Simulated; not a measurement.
**NaH (model cell, started as NiAs type): from the cell to its phonons**

Aim: the vibrations of NaH (model cell, started as NiAs type), their spectra, and whether the structure is stable.

Program: an electronic-structure code. Level of theory: DFT PBE, scalar-relativistic, plane waves, PAW; PAW set soft_1. Results are calculated unless marked as measured.

This is a report of a sequence of runs, with most program output left out.

The structure was built from a prototype and need not be the compound's stable phase.

### Step 1. The structure

The structure is hexagonal, space group P6_3/mmc (No. 194). The conventional cell has a = 3.320 Å, b = 3.320 Å, c = 5.312 Å, α = 90.00°, β = 90.00°, γ = 120.00°. Nearest to Na lie 6 H at 2.33 Å. Nearest to H lie 6 Na at 2.33 Å. Farther neighbours are not listed.

### Step 2. Relaxation

The cell and atoms are relaxed, since residual forces and stress would shift the frequencies.

Contents of input.yaml:

```yaml
crystal:
  lattice:
    - [3.31972, 0.0, 0.0]
    - [-1.65986, 2.87497, 0.0]
    - [0.0, 0.0, 5.31156]
  atoms:
    - { symbol: Na, position: [0.0, 0.0, 0.0] }
    - { symbol: Na, position: [0.0, 0.0, 0.5] }
    - { symbol: H, position: [0.333333, 0.666667, 0.25] }
    - { symbol: H, position: [0.666667, 0.333333, 0.75] }
kpoints:
  mp_grid: { grid: [9, 9, 4] }
hamiltonian:
  xc: pbe
  pseudopotentials: { kind: paw, paw: { folder: soft_1 } }
scf:
  occupations: { method: gaussian, width: 0.02 }
output:
  forces: true
  stress: true
  eigenvalues: true
relax:
  adjacent_minimum: "off"
  f_tol: 0.005
  max_steps: 80
  cell: { stress_tol: 0.05 }
```

Command:

```bash
dft run input.yaml --threads 4 --pin off --max-ram 10240MiB --backend cpu --events-out ev --progress --plain --runs-dir out
```

Wall time 3.8 s (4 threads of Arm Neoverse V1, shared host); peak memory 0.32 GiB.

The steps of the relaxation:

| step | energy less that of the first step (eV) | largest force component (eV/Å) | pressure (GPa) | volume (Å³) |
| --- | --- | --- | --- | --- |
| 1 | 0.0000 | 0.0000 | 3.54 | 50.69 |
| 2 | -0.1043 | 0.0000 | 1.62 | 53.69 |
| 3 | -0.1429 | 0.0000 | 0.38 | 56.01 |
| 4 | -0.1437 | 0.0000 | -0.02 | 56.95 |
| 5 | -0.1437 | 0.0000 | 0.00 | 56.90 |
| 6* | -0.1474 | 0.0000 | 0.05 | 56.90 |
| 7 | -0.1474 | 0.0000 | 0.00 | 57.02 |
| 8* | -0.1474 | 0.0000 | 0.00 | 57.02 |

Relaxation steps marked * repeat the geometry before them on a plane-wave basis chosen anew for their cell, so energy and pressure can jump there.

The run keeps the 24 symmetry operations that it works with, so distortions that break them were not tested.

| conventional cell, symmetrised | before | after | change |
| --- | --- | --- | --- |
| a (Å) | 3.320 | 3.345 | +0.7 % |
| b (Å) | 3.320 | 3.345 | +0.7 % |
| c (Å) | 5.312 | 5.886 | +10.8 % |
| volume (Å³/atom) | 12.67 | 14.26 | +12.5 % |

Final coordinates:

```cif
data_structure
_symmetry_space_group_name_H-M 'P 1'
_symmetry_Int_Tables_number 1
_cell_length_a 3.3445
_cell_length_b 3.3445
_cell_length_c 5.8861
_cell_angle_alpha 90.000
_cell_angle_beta 90.000
_cell_angle_gamma 120.000
_cell_volume 57.02
loop_
_atom_site_label
_atom_site_type_symbol
_atom_site_fract_x
_atom_site_fract_y
_atom_site_fract_z
_atom_site_occupancy
Na1 Na 0.00000 0.00000 0.00000 1
Na2 Na 0.00000 0.00000 0.50000 1
H3 H 0.33333 0.66667 0.25000 1
H4 H 0.66667 0.33333 0.75000 1
```

A gap read on the k-mesh alone can miss the band edges.

Numbers from this step:

```
pressure           : 0.002631 GPa
gap on the k-mesh  : 3.369 eV
volume per atom    : 14.26 Å³
direct gap on mesh : 4.504 eV
```

In this step the volume went from 12.67 to 14.26 Å³/atom.

### Step 3. Relaxation

The relaxation is repeated from its end on the same settings, as a check that it has come to rest.

input.yaml, the sections that differ from step 2:

```yaml
crystal:
  lattice:
    - [3.3445362967, 0.0, 0.0]
    - [-1.6722681483, 2.8964533968, 0.0]
    - [0.0, 0.0, 5.886107878]
  atoms:
    - { symbol: Na, position: [0.0, 0.0, 0.0] }
    - { symbol: Na, position: [0.0, 0.0, 0.5] }
    - { symbol: H, position: [0.3333333333, 0.6666666667, 0.25] }
    - { symbol: H, position: [0.6666666667, 0.3333333333, 0.75] }
# kpoints, hamiltonian, scf, output, relax: as in step 2
```

The job ended after 1.1 s (4 threads; peak memory 0.31 GiB; 3.7 s of CPU time).

Little changed from the start: no atom moved by 0.005 Å and no cell edge by 0.1 %.

In this step the volume went from 14.26 to 14.26 Å³/atom.

### Step 4. Tight relaxation

Phonons need a cell at rest on their own settings, so the relaxation is repeated with tight tolerances on forces and stress on the k mesh and occupations of the first response run.

input.yaml, the sections that differ from step 3:

```yaml
scf:
  occupations: { method: fixed }
output:
  forces: true
  stress: true
  eigenvalues: true
  write_density: true
  write_potential: true
  elf: true
  volumetric_format: npy
relax:
  adjacent_minimum: "off"
  f_tol: 0.001
  max_steps: 60
  cell: { stress_tol: 0.01 }
# crystal, kpoints, hamiltonian: as in step 3
```

The job ended after 1.3 s (4 threads; peak memory 0.31 GiB; 4.2 s of CPU time).

Little changed from the start: no atom moved by 0.005 Å and no cell edge by 0.1 %.

This step gave:

- pressure: 0.002632 GPa

Electrostatic potential energy in the ac plane at fractional y = 0.000, with atoms of Na within 0.2 Å of it. With pseudopotentials it is smooth inside the atoms' cores, unlike the true potential.

Values in eV, 24 rows by 14 columns, each cell a mean:
```
-83 -72 -37 -10   0   2   4   4   4   2  -1 -13 -43 -77
-51 -39 -18  -4   1   3   4   4   4   3   0  -5 -21 -42
-16 -11  -4   0   2   4   5   5   5   4   2   0  -5 -12
 -2  -1   1   2   4   5   5   5   5   5   3   2   0  -1
  1   2   3   4   5   5   6   6   6   5   4   4   3   2
  2   3   3   4   5   6   6   6   6   5   5   4   3   2
  2   2   3   4   5   5   6   6   6   5   5   4   3   2
  0   0   1   3   4   5   5   6   5   5   4   3   1   0
-11  -7  -3   1   3   4   5   5   5   4   2   0  -3  -8
-44 -33 -14  -3   1   3   4   5   4   3   1  -4 -17 -36
-79 -67 -34  -9   0   3   4   4   4   2  -1 -11 -39 -71
-87 -80 -46 -13  -1   2   3   4   3   2  -2 -17 -53 -84
-83 -72 -37 -10   0   2   4   4   4   2  -1 -13 -43 -77
-51 -39 -18  -4   1   3   4   4   4   3   0  -5 -21 -42
-16 -11  -4   0   2   4   5   5   5   4   2   0  -5 -12
 -2  -1   1   2   4   5   5   5   5   5   3   2   0  -1
  1   2   3   4   5   5   6   6   6   5   4   3   3   2
  2   3   3   4   5   6   6   6   6   5   5   4   3   2
  2   2   3   4   5   5   6   6   6   5   5   4   3   2
  0   0   1   3   4   5   5   6   5   5   4   3   1   0
-11  -7  -3   1   3   4   5   5   5   4   2   0  -3  -8
-44 -33 -14  -3   1   3   4   5   4   3   1  -4 -17 -36
-79 -67 -34  -9   0   3   4   4   4   2  -1 -11 -39 -71
-87 -80 -46 -13  -1   2   3   4   3   2  -2 -17 -53 -84
```
Columns run along a (3.3 Å; values clipped at the 3rd and 97th percentile), rows up along c (5.9 Å). Atoms in or near the plane, at fractional coordinates: Na at (0.00, 0.00), Na at (0.00, 0.50).

ELF in the ac plane at fractional y = 0.000, with atoms of Na within 0.2 Å of it. It is the smooth field of the valence electrons, not physical close to the nuclei.

Ten even steps from '_' (0.01) to '@' (0.96):
```
--==++**--________________--**++==
++++**++..______....______..++**++
****++::______..----..______::++**
----..______..++####++..______..--
__________..==%%@@@@%%==..________
________..--##@@@@@@@@##--..______
________::++%%@@@@@@@@%%++::______
________::++%%@@@@@@@@%%++::______
________..--##@@@@@@@@##--..______
__________..==%%@@@@%%==..________
----..______..++####++..______..--
****++::______..----..______::++**
++++**++..______....______..++**++
--==++**--________________--**++==
..--++**--________________--**++--
--==++**--________________--**++==
++++**++..______....______..++**++
****++::______..----..______::++**
----..______..++####++..______..--
__________..==%%@@@@%%==..________
________..--##@@@@@@@@##--..______
________::++%%@@@@@@@@%%++::______
________::++%%@@@@@@@@%%++::______
________..--##@@@@@@@@##--..______
__________..==%%@@@@%%==..________
----..______..++####++..______..--
****++::______..----..______::++**
++++**++..______....______..++**++
--==++**--________________--**++==
..--++**--________________--**++--
```
Columns run along a (3.3 Å), rows up along c (5.9 Å). Atoms in or near the plane, at fractional coordinates: Na at (0.00, 0.00), Na at (0.00, 0.50).

Valence density in the ac plane at fractional y = 0.000, with atoms of Na within 0.2 Å of it. It is the smooth field of the valence electrons, not physical close to the nuclei.

Ten steps, logarithmic in the rise over the least value, from '_' (0 e/Å³) to '@' (24 e/Å³):
```
@@@@##==..________________..==##@@
####++::..________________..::++##
====::..____________________..::==
......________________________....
__________________________________
__________________________________
__________________________________
__________________________________
__________________________________
__________________________________
......________________________....
====::..____________________..::==
####++::..________________..::++##
@@@@##==..________________..==##@@
@@@@##==..________________..==##@@
@@@@##==..________________..==##@@
####++::..________________..::++##
====::..____________________..::==
......________________________....
__________________________________
__________________________________
__________________________________
__________________________________
__________________________________
__________________________________
......________________________....
====::..____________________..::==
####++::..________________..::++##
@@@@##==..________________..==##@@
@@@@##==..________________..==##@@
```
Columns run along a (3.3 Å), rows up along c (5.9 Å). Atoms in or near the plane, at fractional coordinates: Na at (0.00, 0.00), Na at (0.00, 0.50).

The forces vanish by symmetry and the pressure is 0.003 GPa, within the tolerances set. The cell now holds 14.26 Å³/atom.

### Step 5. Zone-centre response

The zone centre comes first: it holds the modes that light can see, as far as symmetry allows. The response to a homogeneous field gives the Born charges and the dielectric tensor, and its change with displacement the Raman tensors.

input.yaml, the sections that differ from step 4:

```yaml
output:
  eigenvalues: true
phonons:
  method: dfpt
  dielectric: true
  rigid_motions: translations
  raman: true
# crystal, kpoints, hamiltonian, scf: as in step 4
# relax: removed
```

Wall time 3.1 min (4 threads); peak memory 1.5 GiB; 12 min of CPU time.

This step gave:

```
sum-rule residual before enforcement                    : 2.30e-4 eV/Å²
miss of the charge sum rule                             : 2.62e-4 e
estimated error of the dielectric tensor                : 0.006884
estimated error of the Born charges                     : 0.009625 e
point group                                             : 6/mmm
highest optical mode at the zone centre (no LO-TO term) : 883.7 cm⁻¹
lowest optical zone-centre mode                         : 66.62 cm⁻¹
mean high-frequency dielectric constant                 : 3.117
largest Born charge (third of the trace)                : 0.9732 e
mean static dielectric constant                         : 10.43
top of the zone-centre spectrum with the field          : 893.2 cm⁻¹
```

Without the LO-TO term. Patterns of degenerate modes are one choice out of their space. Modes at Γ, with each element's share of the kinetic energy:

| mode | frequency (cm⁻¹) | symmetry | Na % | H % |
| --- | --- | --- | --- | --- |
| 1 | 0.0 | acoustic | 96 | 4 |
| 2 | 0.0 | acoustic | 96 | 4 |
| 3 | 0.0 | acoustic | 96 | 4 |
| 4 | 66.6 | E2u | 100 | 0 |
| 5 | 66.6 | E2u | 100 | 0 |
| 6 | 265.6 | B2u | 100 | 0 |
| 7 | 473.0 | E1u | 4 | 96 |
| 8 | 473.0 | E1u | 4 | 96 |
| 9 | 498.2 | A2u | 4 | 96 |
| 10 | 528.0 | E2g | 0 | 100 |
| 11 | 528.0 | E2g | 0 | 100 |
| 12 | 883.7 | B1g | 0 | 100 |

Displacements in mode 4 (66.6 cm⁻¹), the largest set to 1:
```
Na1  0.00 -1.00  0.00
Na2  0.00  1.00  0.00
H3   0.00  0.00  0.00
H4   0.00  0.00  0.00
```

Displacements in mode 12 (883.7 cm⁻¹), the largest set to 1:
```
Na1  0.00  0.00  0.00
Na2  0.00  0.00  0.00
H3   0.00  0.00  1.00
H4   0.00  0.00 -1.00
```

Optical modes at the zone centre, without and with the macroscopic field of the longitudinal modes; each column is sorted by frequency, so a row need not hold one and the same mode. Modes with and without the field, by row:

| rank among optical modes | no field (cm⁻¹) | q along (1, 0, 0) (cm⁻¹) | q along (0, 0, 1) (cm⁻¹) |
| --- | --- | --- | --- |
| 1 | 66.6 | 66.6 | 66.6 |
| 2 | 66.6 | 66.6 | 66.6 |
| 3 | 265.6 | 265.6 | 265.6 |
| 4 | 473 | 473 | 473 |
| 5 | 473 | 498.2 | 473 |
| 6 | 498.2 | 528 | 528 |
| 7 | 528 | 528 | 528 |
| 8 | 528 | 873.9 | 883.7 |
| 9 | 883.7 | 883.7 | 893.2 |

Born charge (rows field, columns displacement) (e), principal values of the symmetric part by kind of site:

| atom | atoms with these values | low | middle | high | mean |
| --- | --- | --- | --- | --- | --- |
| Na1 | 2 | 0.9689 | 0.9689 | 0.9819 | 0.9732 |
| H3 | 2 | -0.9819 | -0.9689 | -0.9689 | -0.9732 |

In full for H3:

```
-0.9689  0.0000  0.0000
 0.0000 -0.9689  0.0000
 0.0000  0.0000 -0.9819
```

High-frequency dielectric tensor:

```
3.11 0.00 0.00
0.00 3.11 0.00
0.00 0.00 3.13
```

Static dielectric tensor (ions relaxed, fixed cell):

```
10.61  0.00  0.00
 0.00 10.61  0.00
 0.00  0.00 10.08
```

Transverse modes. Infrared lines, with heights relative to the strongest:

| position (cm⁻¹) | label | relative intensity |
| --- | --- | --- |
| 67 | E2u | 0.0 |
| 266 | B2u | 0.0 |
| 473 | E1u | 100 |
| 498 | A2u | 51 |
| 528 | E2g | 0.0 |
| 884 | B1g | 0.0 |

Activity x (w_L - w)^4 (n + 1)/w, 532 nm, 300 K; modes without the macroscopic field alone. Lines of the Raman spectrum (strongest = 100):

| position (cm⁻¹) | label | relative intensity |
| --- | --- | --- |
| 67 | E2u | 0.0 |
| 266 | B2u | 0.0 |
| 473 | E1u | 0.0 |
| 498 | A2u | 0.0 |
| 528 | E2g | 100 |
| 884 | B1g | 0.0 |

Before it was imposed, the acoustic sum rule was missed by 2.3e-4 eV/Å² and the charge sum rule by 2.6e-4 e. Small misses are needed for a sound result but don't prove that mesh and cutoff are converged. The lowest optical mode is real, 66.6 cm⁻¹.

(Continued in part 2 of 2.)

[Logs are printed without paths, hosts, clocks, repeated set-up lines and the standing remarks that a program may print on its own settings, such as how far it seeks lower states.]

[Hosts, paths, dates, database ids (printed as entryN), source tags and the programs' standing remarks are cut or masked in the printed files.]
